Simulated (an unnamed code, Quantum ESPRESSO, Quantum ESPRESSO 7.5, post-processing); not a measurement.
# Zn chain with a O atom on top of one atom: ballistic transmission

How well does the junction conduct in the ballistic limit? It is: Zn chain with a O atom on top of one atom.

Main program and level: Quantum ESPRESSO 7.5; plane-wave DFT, PBE, GBRV ultrasoft pseudopotentials (cross-check by the unnamed code with PAW datasets).

Report form: the programs' logs are mostly left out.

### 1. The starting structure

The cell holds 14 atoms: 13 Zn and 1 O. Its edges and angles: a = 7.500 Å, b = 7.500 Å, c = 33.800 Å, α = 90.0°, β = 90.0°, γ = 90.0°. Regions: left lead, 6 atoms (6 Zn); channel, 2 atoms (1 Zn and 1 O); right lead, 6 atoms (6 Zn). Vacuum lies along a and b. The structure is stacked along c, and the current runs across the ab planes.

Coordinates:

```cif
data_structure
_symmetry_space_group_name_H-M 'P 1'
_symmetry_Int_Tables_number 1
_cell_length_a 7.5000
_cell_length_b 7.5000
_cell_length_c 33.8000
_cell_angle_alpha 90.000
_cell_angle_beta 90.000
_cell_angle_gamma 90.000
_cell_volume 1901.25
loop_
_atom_site_label
_atom_site_type_symbol
_atom_site_fract_x
_atom_site_fract_y
_atom_site_fract_z
_atom_site_occupancy
Zn1 Zn 0.50000 0.50000 0.00000 1
Zn2 Zn 0.50000 0.50000 0.07692 1
Zn3 Zn 0.50000 0.50000 0.15385 1
Zn4 Zn 0.50000 0.50000 0.23077 1
Zn5 Zn 0.50000 0.50000 0.30769 1
Zn6 Zn 0.50000 0.50000 0.38462 1
Zn7 Zn 0.50000 0.50000 0.46154 1
O8 O 0.71985 0.50000 0.46154 1
Zn9 Zn 0.50000 0.50000 0.53846 1
Zn10 Zn 0.50000 0.50000 0.61538 1
Zn11 Zn 0.50000 0.50000 0.69231 1
Zn12 Zn 0.50000 0.50000 0.76923 1
Zn13 Zn 0.50000 0.50000 0.84615 1
Zn14 Zn 0.50000 0.50000 0.92308 1
```

### 2. SCF with pw.x

One periodic cell holds a stretch of lead, the junction and more lead; the atoms stay as built.

File scf.in:

```
&control
  prefix = 'scf'
  outdir = './out'
  pseudo_dir = './pseudo'
  calculation = 'scf'
  tprnfor = .true.
/
&system
  ibrav = 0
  nat = 14
  ntyp = 2
  ecutwfc = 34
  ecutrho = 170
  occupations = 'smearing'
  smearing = 'mv'
  degauss = 0.01
/
&electrons
  conv_thr = 1e-07
  mixing_beta = 0.25
  electron_maxstep = 120
  mixing_mode = 'local-TF'
/
ATOMIC_SPECIES
  Zn  65.3800  zn_pbe_v1.uspp.F.UPF
  O   15.9990  o_pbe_v1.2.uspp.F.UPF
CELL_PARAMETERS angstrom
  7.50000000000000 0.00000000000000 0.00000000000000
  0.00000000000000 7.50000000000000 0.00000000000000
  0.00000000000000 0.00000000000000 33.80000000000000
ATOMIC_POSITIONS crystal
  Zn  0.500000000000 0.500000000000 0.000000000000
  Zn  0.500000000000 0.500000000000 0.076923076923
  Zn  0.500000000000 0.500000000000 0.153846153846
  Zn  0.500000000000 0.500000000000 0.230769230769
  Zn  0.500000000000 0.500000000000 0.307692307692
  Zn  0.500000000000 0.500000000000 0.384615384615
  Zn  0.500000000000 0.500000000000 0.461538461538
  O   0.719853333000 0.500000000000 0.461538461538
  Zn  0.500000000000 0.500000000000 0.538461538462
  Zn  0.500000000000 0.500000000000 0.615384615385
  Zn  0.500000000000 0.500000000000 0.692307692308
  Zn  0.500000000000 0.500000000000 0.769230769231
  Zn  0.500000000000 0.500000000000 0.846153846154
  Zn  0.500000000000 0.500000000000 0.923076923077
K_POINTS automatic
  1 1 3 0 0 0
```

The run is started by

```
$ OMP_NUM_THREADS=1 mpirun -n 4 pw.x -nk 1 -in scf.in > scf.out
```

Numbers from this step:

- free energy: -82060.6010 eV
- Fermi energy: -1.052 eV

The run needed 21 iterations to bring the estimated error under 1e-07 Ry; the largest force on any atom, held or free, is 3.49 eV/Å.

### 3. The open system

prefixt takes both regions from one run: the lead from 0 to bdl, the scattering region from bdl to bds (units of alat). ikind = 1 puts the same lead on both sides. The program's T_tot counts both spins in a run without spin; the tables below give T per spin.

File cond.in:

```
&inputcond
  outdir = './out'
  prefixt = 'scf'
  tran_file = 'cond.dat'
  bdl = 0.6933333333
  bds = 4.5066666667
  ikind = 1
  ewind = 4.0
  epsproj = 1e-05
  nz1 = 7
  energy0 = 2.0
  denergy = -0.1
/
1
  0.00000000 0.00000000 1.00000000
41
```

The run is started by

```
$ OMP_NUM_THREADS=1 mpirun -n 4 pwcond.x -in cond.in > cond.out
```

This step gave:

| Quantity | Value |
| --- | --- |
| lead channels at the Fermi level, one spin | 0 |
| transmission at the Fermi level, one spin | 0 |
| conductance | 0 G₀ |

Per spin. Table of open channels by energy, zero at the Fermi level:

```csv
energy (eV),open channels
-2.00,1
-1.80,1
-1.60,1
-1.40,1
-1.20,1
-1.00,1
-0.90,1
-0.70,1
-0.50,1
-0.30,1
-0.10,0
0.00,0
0.10,2
0.30,2
0.50,3
0.70,3
0.90,3
1.00,3
1.20,3
1.40,3
1.60,3
1.80,4
2.00,4
```

Per spin. Table of transmission by energy, zero at the Fermi level:

```csv
energy (eV),transmission
-2.00,0.960
-1.90,0.942
-1.70,0.883
-1.60,0.838
-1.40,0.707
-1.30,0.623
-1.20,0.532
-1.00,0.362
-0.90,0.297
-0.80,0.249
-0.60,0.204
-0.50,0.203
-0.30,0.222
-0.20,0.165
-0.10,0
0.00,0
0.10,2.6e-5
0.20,0.00594
0.30,5.4e-4
0.50,0.395
0.60,0.539
0.80,0.717
0.90,0.777
1.00,0.824
1.20,0.894
1.30,0.921
1.40,0.944
1.60,0.980
1.70,1.00
1.90,1.05
2.00,1.07
```

At no point does T exceed the number of channels.

### 4. Transmission with pwcond.x, with ewind = 2.0 and epsproj = 0.001

A sensitivity test on the input.

File cond.w.in:

```
&inputcond
  outdir = './out'
  prefixt = 'scf'
  tran_file = 'cond.w.dat'
  bdl = 0.6933333333
  bds = 4.5066666667
  ikind = 1
  ewind = 2.0
  epsproj = 0.001
  nz1 = 7
  energy0 = 2.0
  denergy = -0.1
/
1
  0.00000000 0.00000000 1.00000000
41
```

The run is started by

```
$ OMP_NUM_THREADS=1 mpirun -n 4 pwcond.x -in cond.w.in > cond.w.out
```

The changed values were drawn from a wide range, not chosen for quality; the comparison shows what they did here together.

Beside the run it was changed from:

```csv
quantity,this run,unchanged run,difference
"transmission at the Fermi level, one spin",0,0,0
"lead channels at the Fermi level, one spin",0,0,0
```

Over all energies T moves by up to 0.31, at 1.6 eV, where the two runs count unlike lead channels.

### 5. Cross-check with the unnamed code

A second code with its own PAW datasets, on the same atoms.

Level of this step: plane-wave DFT, PBE, unnamed-code PAW (unnamed code).

File input.yaml:

```yaml
crystal:
  lattice:
    - [7.5, 0.0, 0.0]
    - [0.0, 7.5, 0.0]
    - [0.0, 0.0, 33.8]
  atoms:
    - { symbol: Zn, position: [0.5, 0.5, 0.0] }
    - { symbol: Zn, position: [0.5, 0.5, 0.0769230769] }
    - { symbol: Zn, position: [0.5, 0.5, 0.1538461538] }
    - { symbol: Zn, position: [0.5, 0.5, 0.2307692308] }
    - { symbol: Zn, position: [0.5, 0.5, 0.3076923077] }
    - { symbol: Zn, position: [0.5, 0.5, 0.3846153846] }
    - { symbol: Zn, position: [0.5, 0.5, 0.4615384615] }
    - { symbol: O, position: [0.719853333, 0.5, 0.4615384615] }
    - { symbol: Zn, position: [0.5, 0.5, 0.5384615385] }
    - { symbol: Zn, position: [0.5, 0.5, 0.6153846154] }
    - { symbol: Zn, position: [0.5, 0.5, 0.6923076923] }
    - { symbol: Zn, position: [0.5, 0.5, 0.7692307692] }
    - { symbol: Zn, position: [0.5, 0.5, 0.8461538462] }
    - { symbol: Zn, position: [0.5, 0.5, 0.9230769231] }
kpoints:
  mp_grid: { grid: [1, 1, 4] }
hamiltonian:
  xc: pbe
scf:
  occupations: { method: fermi_dirac, width: 0.1 }
  convergence: { dr2_threshold: 1.0e-08 }
output:
  transmission:
    leads: [[0, 1]]
    e_range: [-2.0, 2.0]
    de: 0.05
    kmesh: [1, 1]
    reduced_basis: true
  write_potential: true
  write_density: true
  volumetric_format: npy
  elf: true
```

The run is started by

```
$ dft run input.yaml --threads 4 --pin off --max-ram 8192MiB --backend cpu --events-out ev --progress --plain --runs-dir out
```

Wall time 47 s (4 threads); peak memory 2.4 GiB.

This step gave:

| Item | Value |
| --- | --- |
| free energy | -43700.1824 eV |
| energy at zero smearing | -43700.0630 eV |
| smearing term TS | 0.2388 eV |
| Fermi energy | -1.421 eV |
| symmetry operations | 4 |
| step of the lead's Hamiltonian over a period | 10.3 meV |

Per spin. The transmission by energy, zero at the Fermi level:

```csv
energy (eV),transmission
-2.000,0.971
-1.800,0.934
-1.600,0.864
-1.400,0.743
-1.200,0.577
-1.000,0.411
-0.800,0.301
-0.600,0.270
-0.400,0.326
-0.200,0.496
-0.050,0.731
0.000,0
0.200,0
0.400,0.00101
0.600,0.315
0.800,0.658
1.000,0.813
1.200,0.896
1.400,0.949
1.600,0.990
1.800,1.03
2.000,1.08
```

Per spin. Table of open channels by energy, zero at the Fermi level:

energy (eV), open channels and a bar:
```
    -2.00       1.00 ########
    -1.85       1.00 ########
    -1.70       1.00 ########
    -1.60       1.00 ########
    -1.45       1.00 ########
    -1.30       1.00 ########
    -1.15       1.00 ########
    -1.05       1.00 ########
    -0.90       1.00 ########
    -0.75       1.00 ########
    -0.60       1.00 ########
    -0.50       1.00 ########
    -0.35       1.00 ########
    -0.20       1.00 ########
    -0.05       1.00 ########
     0.00       0.00 
     0.05       0.00 
     0.20       0.00 
     0.35       2.00 ###############
     0.50       2.00 ###############
     0.60       3.00 ######################
     0.75       3.00 ######################
     0.90       3.00 ######################
     1.05       3.00 ######################
     1.15       3.00 ######################
     1.30       3.00 ######################
     1.45       3.00 ######################
     1.60       3.00 ######################
     1.70       3.00 ######################
     1.85       3.00 ######################
     2.00       4.00 ##############################
```

ELF in the ca plane at fractional y = 0.500, with atoms of Zn and O within 0.2 Å of it. It is the smooth field of the valence electrons, not physical close to the nuclei.

Ten even steps from '0' (0.00) to '9' (0.83), each cell a mean:
```
00000000000000000000011100000000000000000000
00000000000000000001234321000000000000000000
00000000000000000002467753100000000000000000
00000000100000000013699985200000000011000000
22111112222111100014898996300011111222211111
33333333333333221014795696201122333333333333
32334443333454322113688885211223454333345432
22235532223553222222345543222222464222245432
00135521012453100223210012321001353200135420
00024420002442000133200012320000353100035410
00025420002452000234200013431001353100135410
21235532122453211245321123532112453211236421
22235532223454322355432235643233454322345532
33334433333344433456544455554334433333344433
22222222222122333444555555443333211222222222
11111111110001122223444443322221100011111111
00000000000000000111112211111000000000000000
00000000000000000000000000000000000000000000
00000000000000000000000000000000000000000000
00000000000000000000000000000000000000000000
```
Columns run along c (16.0 Å, from fractional 0.22 to 0.70 of the cell), rows up along a (7.5 Å). Atoms in or near the plane, at fractional coordinates: Zn at (0.23, 0.50), Zn at (0.31, 0.50), Zn at (0.38, 0.50), Zn at (0.46, 0.50), O at (0.46, 0.72), Zn at (0.54, 0.50), Zn at (0.62, 0.50), Zn at (0.69, 0.50).

Valence density in the ca plane at fractional y = 0.500, with atoms of Zn and O within 0.2 Å of it. It is the smooth field of the valence electrons, not physical close to the nuclei.

Ten steps, logarithmic in the rise over the least value, from '0' (0 e/Å³) to '9' (32 e/Å³), each cell a mean:
```
00000000000000000000000000000000000000000000
00000000000000000000000000000000000000000000
00000000000000000000001000000000000000000000
00000000000000000000023310000000000000000000
00000000000000000000146531000000000000000000
00000000000000000000246641000000000000000000
00000000000000000000135531000000000000000000
22110011221001122100123321001221000122100012
56421124652112465211136531113663111356311125
89731137983112798311269841125995211599521148
78621126862112687311258741114884111478521137
34211113431101243110123321012332101233210113
11100001110000111000011100000110000011000001
00000000000000000000000000000000000000000000
00000000000000000000000000000000000000000000
00000000000000000000000000000000000000000000
00000000000000000000000000000000000000000000
00000000000000000000000000000000000000000000
00000000000000000000000000000000000000000000
00000000000000000000000000000000000000000000
```
Columns run along c (16.0 Å, from fractional 0.22 to 0.70 of the cell), rows up along a (7.5 Å). Atoms in or near the plane, at fractional coordinates: Zn at (0.23, 0.50), Zn at (0.31, 0.50), Zn at (0.38, 0.50), Zn at (0.46, 0.50), O at (0.46, 0.72), Zn at (0.54, 0.50), Zn at (0.62, 0.50), Zn at (0.69, 0.50).

### 6. All levels side by side

All levels:

```csv
step,T at the Fermi level (per spin),conductance (G0),r.m.s. T(E) from the first,CPU time of the step (s),peak memory (GiB)
unnamed code,0,-,0,174.8,2.399
pwcond,0,0,0.1435,-,-
"pwcond, changed setting",0,0,0.1522,-,-
```

Per spin. The transmission by energy, zero at the Fermi level:

```csv
energy (eV),unnamed code,pwcond,"pwcond, changed setting"
-2.00,0.971,0.960,0.951
-1.90,0.955,0.942,0.933
-1.70,0.904,0.883,0.872
-1.60,0.864,0.838,0.825
-1.40,0.743,0.707,0.691
-1.30,0.664,0.623,0.605
-1.20,0.577,0.532,0.513
-1.00,0.411,0.362,0.338
-0.90,0.347,0.297,0.269
-0.80,0.301,0.249,0.219
-0.60,0.270,0.204,0.168
-0.50,0.286,0.203,0.163
-0.30,0.393,0.222,0.175
-0.20,0.496,0.165,0.140
-0.10,0.643,0,0
0.00,0,0,0
0.10,0,2.6e-5,2.3e-5
0.20,0,0.00594,0.00138
0.30,0.0318,5.4e-4,8.5e-4
0.50,6.8e-4,0.395,0.341
0.60,0.315,0.539,0.500
0.80,0.658,0.717,0.693
0.90,0.748,0.777,0.758
1.00,0.813,0.824,0.809
1.20,0.896,0.894,0.884
1.30,0.925,0.921,0.912
1.40,0.949,0.944,0.936
1.60,0.990,0.980,0.673
1.70,1.01,1.00,0.998
1.90,1.05,1.05,1.04
2.00,1.08,1.07,1.06
```

### 7. Summary of results

| Property | Result |
| --- | --- |
| conductance by pwcond, in doubt | 0 G₀ |
| conductance by the unnamed code | 0 G₀ |

What this shows: pwcond (PBE, GBRV ultrasoft) gives 0 G₀ and the unnamed code (PAW) 0 G₀ a cell at the Fermi level; both codes find a gap in the lead at the Fermi level, so the value says nothing about the junction. No independent third code was run. In the second code the Fermi level lies in a gap of the lead, so a small shift of that gap decides the value. A band edge of the second code's lead lies within 0.06 eV of the Fermi level, so the channel count there hangs on small shifts and on temperature. The geometry is as built, not relaxed, and the leads are short.

[Logs are printed without paths, hosts, clocks, repeated set-up lines and the standing remarks that a program may print on its own settings, such as how far it seeks lower states.]

[Hosts, paths, dates, database ids (printed as entryN), source tags and the programs' standing remarks are cut or masked in the printed files.]

[Maps of the electrostatic potential energy from the unnamed code leave out the sawtooth potential of an applied field or a dipole correction, so their vacuum need not be flat; planar profiles and work functions include it.]
